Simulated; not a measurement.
# Thickness series of a Hf/GaN/TaC junction, part 5 of 7

Aim: the conductance of Hf/GaN/TaC junctions as the barrier thickens. The lower electrode is Hf hcp(0001), the upper one TaC rock salt(111); the barrier is GaN zinc blende(111) (whole bilayers). In the first transport cell, after relaxation, the nearest pair of electrode and barrier is Hf–N at 2.49 Å, at a slant, at the lower face and C–Ga at 2.46 Å, at a slant, at the upper one. All share a net of side 3.2 Å, which strains the lower electrode by +0.0 %, the upper one by +1.0 % and the barrier by -0.5 %, against typed lattice constants near PBE's. The first steps treat the bulk electrodes alone.

PBE DFT, plane waves, PAW files (the session's first sound run).

So far, transmission at the Fermi level (a spin, zone mean): step 5 (transmission over a wide range of energy) 0.00653; step 6 (conductance on a fine mesh, atomic planes in the barrier 4, gap between the …) 0.0102; step 7 (conductance, 32 atoms) 0.00576. Also channels of the lower lead: step 5 0.708; step 7 0.673.

## (8) Conductance on a fine mesh, atomic planes in the barrier 8, gap between the electrodes 12.15 Å

Level of this step: PBE DFT, plane waves, PAW files; ballistic transmission by layer matching between semi-infinite leads.

System of this step: Hf/GaN/TaC. The cell holds 34 atoms: 11 Hf, 4 N, 4 Ga, 8 C and 7 Ta. Its edges and angles: a = 3.200 Å, b = 3.200 Å, c = 69.268 Å, α = 90.0°, β = 90.0°, γ = 120.0°. Regions: left electrode, 11 atoms (11 Hf); barrier, 8 atoms (4 N and 4 Ga); right electrode, 15 atoms (8 C and 7 Ta). Vacuum lies along c.

Barrier layers are added or taken out in the middle, and the relaxed faces stay.

The input, input.yaml:

```yaml
crystal:
  lattice:
    - [3.2, 0.0, 0.0]
    - [-1.6, 2.7712812921, 0.0]
    - [0.0, 0.0, 69.2681067279]
  atoms:
    - { symbol: Hf, position: [0.0, 0.0, 0.1010566093] }
    - { symbol: Hf, position: [0.33333333, 0.66666667, 0.1377154659] }
    - { symbol: Hf, position: [0.0, 0.0, 0.1743743224] }
    - { symbol: Hf, position: [0.33333333, 0.66666667, 0.211033179] }
    - { symbol: Hf, position: [0.0, 0.0, 0.2476920356] }
    - { symbol: Hf, position: [0.33333333, 0.66666667, 0.2843508921] }
    - { symbol: Hf, position: [0.0, 0.0, 0.3210097487] }
    - { symbol: Hf, position: [0.33333333, 0.66666667, 0.3576686053] }
    - { symbol: Hf, position: [0.0, 0.0, 0.3943274618] }
    - { symbol: Hf, position: [0.33333333, 0.66666667, 0.4309863184] }
    - { symbol: Hf, position: [0.0, 0.0, 0.4668666107] }
    - { symbol: "N", position: [0.33333333, 0.66666667, 0.4909330156] }
    - { symbol: Ga, position: [0.66666667, 0.33333333, 0.5032558588] }
    - { symbol: "N", position: [0.66666667, 0.33333333, 0.5305963545] }
    - { symbol: Ga, position: [0.0, 0.0, 0.5415060039] }
    - { symbol: "N", position: [0.0, 0.0, 0.5688522505] }
    - { symbol: Ga, position: [0.33333333, 0.66666667, 0.5797618999] }
    - { symbol: "N", position: [0.33333333, 0.66666667, 0.6071081465] }
    - { symbol: Ga, position: [0.66666667, 0.33333333, 0.6189117621] }
    - { symbol: C, position: [0.0, 0.0, 0.642259599] }
    - { symbol: Ta, position: [0.33333333, 0.66666667, 0.6583506252] }
    - { symbol: C, position: [0.66666667, 0.33333333, 0.676857761] }
    - { symbol: Ta, position: [0.0, 0.0, 0.6953648968] }
    - { symbol: C, position: [0.33333333, 0.66666667, 0.7138720326] }
    - { symbol: Ta, position: [0.66666667, 0.33333333, 0.7323791684] }
    - { symbol: C, position: [0.0, 0.0, 0.7508863042] }
    - { symbol: Ta, position: [0.33333333, 0.66666667, 0.76939344] }
    - { symbol: C, position: [0.66666667, 0.33333333, 0.7879005758] }
    - { symbol: Ta, position: [0.0, 0.0, 0.8064077116] }
    - { symbol: C, position: [0.33333333, 0.66666667, 0.8249148474] }
    - { symbol: Ta, position: [0.66666667, 0.33333333, 0.8434219833] }
    - { symbol: C, position: [0.0, 0.0, 0.8619291191] }
    - { symbol: Ta, position: [0.33333333, 0.66666667, 0.8804362549] }
    - { symbol: C, position: [0.66666667, 0.33333333, 0.8989433907] }
kpoints:
  mp_grid: { grid: [12, 12, 1] }
scf:
  occupations: { method: fermi_dirac, width: 0.1 }
  max_iter: 150
hamiltonian:
  xc: pbe
output:
  transmission:
    kmesh: [30, 30]
    e_range: [-0.26, 0.27]
    de: 0.0375
    leads: [[4, 6], [26, 28]]
```

The run is started by

```
$ dft run input.yaml --threads 4 --pin off --max-ram 12288MiB --backend cpu --events-out ev --progress --plain --runs-dir out
```

Numbers of over 12 decimals in the logs are rounded to 6 here.

Output:

```text
[...]
Crystal: 34 atoms, lattice volume = 614.277 Å³
Basis set: ecut = 420 eV, 12171 PW (Γ)
Bands: 289, of which v1, the nominal top of the filled ones, is band 241 counted from 1 (240 counted from 0)
Symmetry: 6 space group operations
[...]
k-points: 19 of 144 (time reversal used)
[...]
channels       : 6.733333e-1 a spin
[...]
slowest decay  : 0.0553 /Å at (0.2000, 0.0000)
[...]
filled         : 21.7 meV under the level at which it is neutral
    channels       : 1.280000e0 a spin
[...]
slowest decay  : 0.0198 /Å at (0.3333, 0.3000)
  junction   : crystal 0 to crystal 1, 20.27 to 53.18 Å
    transmission   : 5.696604e-3 a spin
[...]
resistance     : 1.9838e-1 Ω µm² beyond half of each lead's own
[key lines of the parts left out:]
SCF converged after 12 iterations
Free energy (F): -261141.767207 eV
Fermi energy:    13.780445 eV
```

Wall time 7 min (4 threads of Arm Neoverse V1, shared host); peak memory 4.9 GiB.

One spin. The transmission, zone mean by energy, zero at the Fermi level:

```tsv
energy (eV)	transmission, zone mean
-0.260	1.1e-4
-0.223	1.3e-4
-0.185	2.2e-4
-0.147	4.9e-4
-0.110	9.5e-4
-0.072	0.00590
-0.035	0.00564
0.003	0.00570
0.040	0.00605
0.077	0.00667
0.115	0.00759
0.152	0.00893
0.190	0.0104
0.228	0.0120
0.265	0.0139
```

G = 5.0e12 S/m² (1/G = 0.200 Ω µm²), 1.0 times the step before of this kind, a change inside the error estimates. The largest error estimate is 58 %, from the mesh across the current. In the worse lead the potential repeats within 32 meV, which the program flags as too much for a lead, so G carries that doubt.

## (9) Conductance, atomic planes in the barrier 10, gap between the electrodes 14.8 Å

System of this step: Hf/GaN/TaC. The cell holds 36 atoms: 11 Hf, 5 N, 5 Ga, 8 C and 7 Ta. Its edges and angles: a = 3.200 Å, b = 3.200 Å, c = 71.918 Å, α = 90.0°, β = 90.0°, γ = 120.0°. Regions: left electrode, 11 atoms (11 Hf); barrier, 10 atoms (5 N and 5 Ga); right electrode, 15 atoms (8 C and 7 Ta). Vacuum lies along c.

Barrier layers are added or taken out in the middle, and the relaxed faces stay.

The input, input.yaml:

```yaml
crystal:
  lattice:
    - [3.2, 0.0, 0.0]
    - [-1.6, 2.7712812921, 0.0]
    - [0.0, 0.0, 71.9180202135]
  atoms:
    - { symbol: Hf, position: [0.0, 0.0, 0.0973330464] }
    - { symbol: Hf, position: [0.33333333, 0.66666667, 0.1326411595] }
    - { symbol: Hf, position: [0.0, 0.0, 0.1679492725] }
    - { symbol: Hf, position: [0.33333333, 0.66666667, 0.2032573856] }
    - { symbol: Hf, position: [0.0, 0.0, 0.2385654987] }
    - { symbol: Hf, position: [0.33333333, 0.66666667, 0.2738736117] }
    - { symbol: Hf, position: [0.0, 0.0, 0.3091817248] }
    - { symbol: Hf, position: [0.33333333, 0.66666667, 0.3444898379] }
    - { symbol: Hf, position: [0.0, 0.0, 0.3797979509] }
    - { symbol: Hf, position: [0.33333333, 0.66666667, 0.415106064] }
    - { symbol: Hf, position: [0.0, 0.0, 0.4496643] }
    - { symbol: "N", position: [0.33333333, 0.66666667, 0.4728439467] }
    - { symbol: Ga, position: [0.66666667, 0.33333333, 0.4847127387] }
    - { symbol: "N", position: [0.66666667, 0.33333333, 0.5110458381] }
    - { symbol: Ga, position: [0.0, 0.0, 0.5215535072] }
    - { symbol: "N", position: [0.0, 0.0, 0.5478921456] }
    - { symbol: Ga, position: [0.33333333, 0.66666667, 0.5583998147] }
    - { symbol: "N", position: [0.33333333, 0.66666667, 0.584738453] }
    - { symbol: Ga, position: [0.66666667, 0.33333333, 0.5952461222] }
    - { symbol: "N", position: [0.66666667, 0.33333333, 0.6215847605] }
    - { symbol: Ga, position: [0.0, 0.0, 0.6329534565] }
    - { symbol: C, position: [0.33333333, 0.66666667, 0.6554410118] }
    - { symbol: Ta, position: [0.66666667, 0.33333333, 0.6709391431] }
    - { symbol: C, position: [0.0, 0.0, 0.6887643593] }
    - { symbol: Ta, position: [0.33333333, 0.66666667, 0.7065895755] }
    - { symbol: C, position: [0.66666667, 0.33333333, 0.7244147917] }
    - { symbol: Ta, position: [0.0, 0.0, 0.7422400079] }
    - { symbol: C, position: [0.33333333, 0.66666667, 0.760065224] }
    - { symbol: Ta, position: [0.66666667, 0.33333333, 0.7778904402] }
    - { symbol: C, position: [0.0, 0.0, 0.7957156564] }
    - { symbol: Ta, position: [0.33333333, 0.66666667, 0.8135408726] }
    - { symbol: C, position: [0.66666667, 0.33333333, 0.8313660888] }
    - { symbol: Ta, position: [0.0, 0.0, 0.849191305] }
    - { symbol: C, position: [0.33333333, 0.66666667, 0.8670165212] }
    - { symbol: Ta, position: [0.66666667, 0.33333333, 0.8848417374] }
    - { symbol: C, position: [0.0, 0.0, 0.9026669536] }
kpoints:
  mp_grid: { grid: [12, 12, 1] }
scf:
  occupations: { method: fermi_dirac, width: 0.1 }
  max_iter: 150
hamiltonian:
  xc: pbe
output:
  transmission:
    kmesh: [30, 30]
    e_range: [-0.26, 0.27]
    de: 0.0375
    leads: [[4, 6], [28, 30]]
```

Output:

```text
[...]
Crystal: 36 atoms, lattice volume = 637.776 Å³
Basis set: ecut = 420 eV, 12637 PW (Γ)
Bands: 300, of which v1, the nominal top of the filled ones, is band 250 counted from 1 (249 counted from 0)
Symmetry: 6 space group operations
[...]
k-points: 19 of 144 (time reversal used)
[...]
channels       : 6.733333e-1 a spin
[...]
slowest decay  : 0.0553 /Å at (0.2000, 0.0000)
[...]
filled         : 21.5 meV under the level at which it is neutral
    channels       : 1.280000e0 a spin
[...]
slowest decay  : 0.0195 /Å at (0.3333, 0.3000)
  junction   : crystal 0 to crystal 1, 20.27 to 55.83 Å
    transmission   : 6.867805e-3 a spin
[...]
resistance     : 1.6575e-1 Ω µm² beyond half of each lead's own
[key lines of the parts left out:]
SCF converged after 12 iterations
Free energy (F): -265309.597772 eV
Fermi energy:    13.671579 eV
```

The job ended after 8.1 min (4 threads; peak memory 5.2 GiB).

One spin. Transmission, zone mean against energy, zero at the Fermi level:

```tsv
energy (eV)	transmission, zone mean
-0.260	3.2e-5
-0.223	3.9e-5
-0.185	9.2e-5
-0.147	3.1e-4
-0.110	6.7e-4
-0.072	0.00561
-0.035	0.00630
0.003	0.00687
0.040	0.00773
0.077	0.00903
0.115	0.0109
0.152	0.0129
0.190	0.0158
0.228	0.0181
0.265	0.0195
```

G = 6.0e12 S/m² (1/G = 0.167 Ω µm²), 1.2 times the step before of this kind, a change inside the error estimates. The largest error estimate is 73 %, from the mesh across the current. In the worse lead the potential repeats within 32 meV, which the program flags as too much for a lead, so G carries that doubt.

## (10) Conductance on a fine mesh, atomic planes in the barrier 12, gap between the electrodes 17.45 Å

System of this step: Hf/GaN/TaC. The cell holds 38 atoms: 11 Hf, 6 N, 6 Ga, 8 C and 7 Ta. Its edges and angles: a = 3.200 Å, b = 3.200 Å, c = 74.568 Å, α = 90.0°, β = 90.0°, γ = 120.0°. Regions: left electrode, 11 atoms (11 Hf); barrier, 12 atoms (6 N and 6 Ga); right electrode, 15 atoms (8 C and 7 Ta). Vacuum lies along c.

Barrier layers are added or taken out in the middle, and the relaxed faces stay.

The input, input.yaml:

```yaml
crystal:
  lattice:
    - [3.2, 0.0, 0.0]
    - [-1.6, 2.7712812921, 0.0]
    - [0.0, 0.0, 74.5679336992]
  atoms:
    - { symbol: Hf, position: [0.0, 0.0, 0.0938741313] }
    - { symbol: Hf, position: [0.33333333, 0.66666667, 0.1279275034] }
    - { symbol: Hf, position: [0.0, 0.0, 0.1619808754] }
    - { symbol: Hf, position: [0.33333333, 0.66666667, 0.1960342475] }
    - { symbol: Hf, position: [0.0, 0.0, 0.2300876195] }
    - { symbol: Hf, position: [0.33333333, 0.66666667, 0.2641409915] }
    - { symbol: Hf, position: [0.0, 0.0, 0.2981943636] }
    - { symbol: Hf, position: [0.33333333, 0.66666667, 0.3322477356] }
    - { symbol: Hf, position: [0.0, 0.0, 0.3663011077] }
    - { symbol: Hf, position: [0.33333333, 0.66666667, 0.4003544797] }
    - { symbol: Hf, position: [0.0, 0.0, 0.4336846231] }
    - { symbol: "N", position: [0.33333333, 0.66666667, 0.4560405369] }
    - { symbol: Ga, position: [0.66666667, 0.33333333, 0.4674875487] }
    - { symbol: "N", position: [0.66666667, 0.33333333, 0.4928848513] }
    - { symbol: Ga, position: [0.0, 0.0, 0.5030191104] }
    - { symbol: "N", position: [0.0, 0.0, 0.5284217551] }
    - { symbol: Ga, position: [0.33333333, 0.66666667, 0.5385560142] }
    - { symbol: "N", position: [0.33333333, 0.66666667, 0.5639586589] }
    - { symbol: Ga, position: [0.66666667, 0.33333333, 0.574092918] }
    - { symbol: "N", position: [0.66666667, 0.33333333, 0.5994955627] }
    - { symbol: Ga, position: [0.0, 0.0, 0.6096298218] }
    - { symbol: "N", position: [0.0, 0.0, 0.6350324665] }
    - { symbol: Ga, position: [0.33333333, 0.66666667, 0.6459971542] }
    - { symbol: C, position: [0.66666667, 0.33333333, 0.6676855714] }
    - { symbol: Ta, position: [0.0, 0.0, 0.6826329471] }
    - { symbol: C, position: [0.33333333, 0.66666667, 0.6998247103] }
    - { symbol: Ta, position: [0.66666667, 0.33333333, 0.7170164735] }
    - { symbol: C, position: [0.0, 0.0, 0.7342082367] }
    - { symbol: Ta, position: [0.33333333, 0.66666667, 0.7513999999] }
    - { symbol: C, position: [0.66666667, 0.33333333, 0.7685917631] }
    - { symbol: Ta, position: [0.0, 0.0, 0.7857835263] }
    - { symbol: C, position: [0.33333333, 0.66666667, 0.8029752895] }
    - { symbol: Ta, position: [0.66666667, 0.33333333, 0.8201670527] }
    - { symbol: C, position: [0.0, 0.0, 0.8373588159] }
    - { symbol: Ta, position: [0.33333333, 0.66666667, 0.8545505791] }
    - { symbol: C, position: [0.66666667, 0.33333333, 0.8717423423] }
    - { symbol: Ta, position: [0.0, 0.0, 0.8889341055] }
    - { symbol: C, position: [0.33333333, 0.66666667, 0.9061258687] }
kpoints:
  mp_grid: { grid: [12, 12, 1] }
scf:
  occupations: { method: fermi_dirac, width: 0.1 }
  max_iter: 150
hamiltonian:
  xc: pbe
output:
  transmission:
    kmesh: [30, 30]
    e_range: [-0.26, 0.27]
    de: 0.0375
    leads: [[4, 6], [30, 32]]
```

Output:

```text
[...]
Crystal: 38 atoms, lattice volume = 661.276 Å³
Basis set: ecut = 420 eV, 13101 PW (Γ)
Bands: 311, of which v1, the nominal top of the filled ones, is band 259 counted from 1 (258 counted from 0)
Symmetry: 6 space group operations
[...]
k-points: 19 of 144 (time reversal used)
[...]
channels       : 6.733333e-1 a spin
[...]
slowest decay  : 0.0553 /Å at (0.2000, 0.0000)
[...]
filled         : 21.6 meV under the level at which it is neutral
    channels       : 1.280000e0 a spin
[...]
slowest decay  : 0.0196 /Å at (0.3333, 0.3000)
  junction   : crystal 0 to crystal 1, 20.27 to 58.48 Å
    transmission   : 7.734402e-3 a spin
[...]
resistance     : 1.5200e-1 Ω µm² beyond half of each lead's own
[key lines of the parts left out:]
SCF converged after 12 iterations
Free energy (F): -269477.439973 eV
Fermi energy:    13.567487 eV
```

Wall time 8.2 min (4 threads); peak memory 5.6 GiB; 30 min of CPU time.

G = 6.5e12 S/m² (1/G = 0.153 Ω µm²), 1.1 times the step before of this kind, a change inside the error estimates. The largest error estimate is 77 %, from the mesh across the current. In the worse lead the potential repeats within 32 meV, which the program flags as too much for a lead, so G carries that doubt.

## (11) Conductance on a fine mesh, atomic planes in the barrier 14, gap between the electrodes 20.1 Å

System of this step: Hf/GaN/TaC. The cell holds 40 atoms: 11 Hf, 7 N, 7 Ga, 8 C and 7 Ta. Its edges and angles: a = 3.200 Å, b = 3.200 Å, c = 77.218 Å, α = 90.0°, β = 90.0°, γ = 120.0°. Regions: left electrode, 11 atoms (11 Hf); barrier, 14 atoms (7 N and 7 Ga); right electrode, 15 atoms (8 C and 7 Ta). Vacuum lies along c.

Barrier layers are added or taken out in the middle, and the relaxed faces stay.

The input, input.yaml:

```yaml
crystal:
  lattice:
    - [3.2, 0.0, 0.0]
    - [-1.6, 2.7712812921, 0.0]
    - [0.0, 0.0, 77.2178471848]
  atoms:
    - { symbol: Hf, position: [0.0, 0.0, 0.090652618] }
    - { symbol: Hf, position: [0.33333333, 0.66666667, 0.1235373678] }
    - { symbol: Hf, position: [0.0, 0.0, 0.1564221177] }
    - { symbol: Hf, position: [0.33333333, 0.66666667, 0.1893068675] }
    - { symbol: Hf, position: [0.0, 0.0, 0.2221916174] }
    - { symbol: Hf, position: [0.33333333, 0.66666667, 0.2550763672] }
    - { symbol: Hf, position: [0.0, 0.0, 0.2879611171] }
    - { symbol: Hf, position: [0.33333333, 0.66666667, 0.3208458669] }
    - { symbol: Hf, position: [0.0, 0.0, 0.3537306168] }
    - { symbol: Hf, position: [0.33333333, 0.66666667, 0.3866153666] }
    - { symbol: Hf, position: [0.0, 0.0, 0.4188017071] }
    - { symbol: "N", position: [0.33333333, 0.66666667, 0.4403904247] }
    - { symbol: Ga, position: [0.66666667, 0.33333333, 0.4514446052] }
    - { symbol: "N", position: [0.66666667, 0.33333333, 0.4759703392] }
    - { symbol: Ga, position: [0.0, 0.0, 0.4857568171] }
    - { symbol: "N", position: [0.0, 0.0, 0.5102877099] }
    - { symbol: Ga, position: [0.33333333, 0.66666667, 0.5200741878] }
    - { symbol: "N", position: [0.33333333, 0.66666667, 0.5446050805] }
    - { symbol: Ga, position: [0.66666667, 0.33333333, 0.5543915585] }
    - { symbol: "N", position: [0.66666667, 0.33333333, 0.5789224512] }
    - { symbol: Ga, position: [0.0, 0.0, 0.5887089292] }
    - { symbol: "N", position: [0.0, 0.0, 0.6132398219] }
    - { symbol: Ga, position: [0.33333333, 0.66666667, 0.6230262999] }
    - { symbol: "N", position: [0.33333333, 0.66666667, 0.6475571926] }
    - { symbol: Ga, position: [0.66666667, 0.33333333, 0.6581456011] }
    - { symbol: C, position: [0.0, 0.0, 0.6790897288] }
    - { symbol: Ta, position: [0.33333333, 0.66666667, 0.6935241499] }
    - { symbol: C, position: [0.66666667, 0.33333333, 0.710125937] }
    - { symbol: Ta, position: [0.0, 0.0, 0.7267277241] }
    - { symbol: C, position: [0.33333333, 0.66666667, 0.7433295112] }
    - { symbol: Ta, position: [0.66666667, 0.33333333, 0.7599312983] }
    - { symbol: C, position: [0.0, 0.0, 0.7765330853] }
    - { symbol: Ta, position: [0.33333333, 0.66666667, 0.7931348724] }
    - { symbol: C, position: [0.66666667, 0.33333333, 0.8097366595] }
    - { symbol: Ta, position: [0.0, 0.0, 0.8263384466] }
    - { symbol: C, position: [0.33333333, 0.66666667, 0.8429402337] }
    - { symbol: Ta, position: [0.66666667, 0.33333333, 0.8595420208] }
    - { symbol: C, position: [0.0, 0.0, 0.8761438079] }
    - { symbol: Ta, position: [0.33333333, 0.66666667, 0.892745595] }
    - { symbol: C, position: [0.66666667, 0.33333333, 0.909347382] }
kpoints:
  mp_grid: { grid: [12, 12, 1] }
scf:
  occupations: { method: fermi_dirac, width: 0.1 }
  max_iter: 150
hamiltonian:
  xc: pbe
output:
  transmission:
    kmesh: [30, 30]
    e_range: [-0.26, 0.27]
    de: 0.0375
    leads: [[4, 6], [32, 34]]
```

Output:

```text
[...]
Crystal: 40 atoms, lattice volume = 684.776 Å³
Basis set: ecut = 420 eV, 13543 PW (Γ)
Bands: 321, of which v1, the nominal top of the filled ones, is band 268 counted from 1 (267 counted from 0)
Symmetry: 6 space group operations
[...]
k-points: 19 of 144 (time reversal used)
[...]
channels       : 6.733333e-1 a spin
[...]
slowest decay  : 0.0553 /Å at (0.2000, 0.0000)
[...]
filled         : 21.5 meV under the level at which it is neutral
    channels       : 1.280000e0 a spin
[...]
slowest decay  : 0.0194 /Å at (0.3333, 0.3000)
  junction   : crystal 0 to crystal 1, 20.27 to 61.13 Å
    transmission   : 6.891706e-3 a spin
[...]
resistance     : 1.8268e-1 Ω µm² beyond half of each lead's own
[key lines of the parts left out:]
SCF converged after 13 iterations
Free energy (F): -273645.288334 eV
Fermi energy:    13.468003 eV
```

Wall time 10 min (4 threads); peak memory 5.9 GiB; 38 min of CPU time.

One spin. Table of transmission, zone mean by energy, zero at the Fermi level:

```tsv
energy (eV)	transmission, zone mean
-0.260	2.5e-6
-0.223	3.7e-6
-0.185	2.0e-5
-0.147	1.4e-4
-0.110	3.4e-4
-0.072	0.00317
-0.035	0.00564
0.003	0.00689
0.040	0.00739
0.077	0.00724
0.115	0.00659
0.152	0.00576
0.190	0.00578
0.228	0.00599
0.265	0.00416
```

G = 5.4e12 S/m² (1/G = 0.184 Ω µm²), 0.83 times the step before of this kind, a change inside the error estimates. The largest error estimate is 73 %, from the mesh across the current. In the worse lead the potential repeats within 32 meV, which the program flags as too much for a lead, so G carries that doubt.

[end of part 5 of 7]

[Logs are printed without paths, hosts, clocks, repeated set-up lines and the standing remarks that a program may print on its own settings, such as how far it seeks lower states.]

[Hosts, paths, dates, database ids (printed as entryN), source tags and the programs' standing remarks are cut or masked in the printed files.]
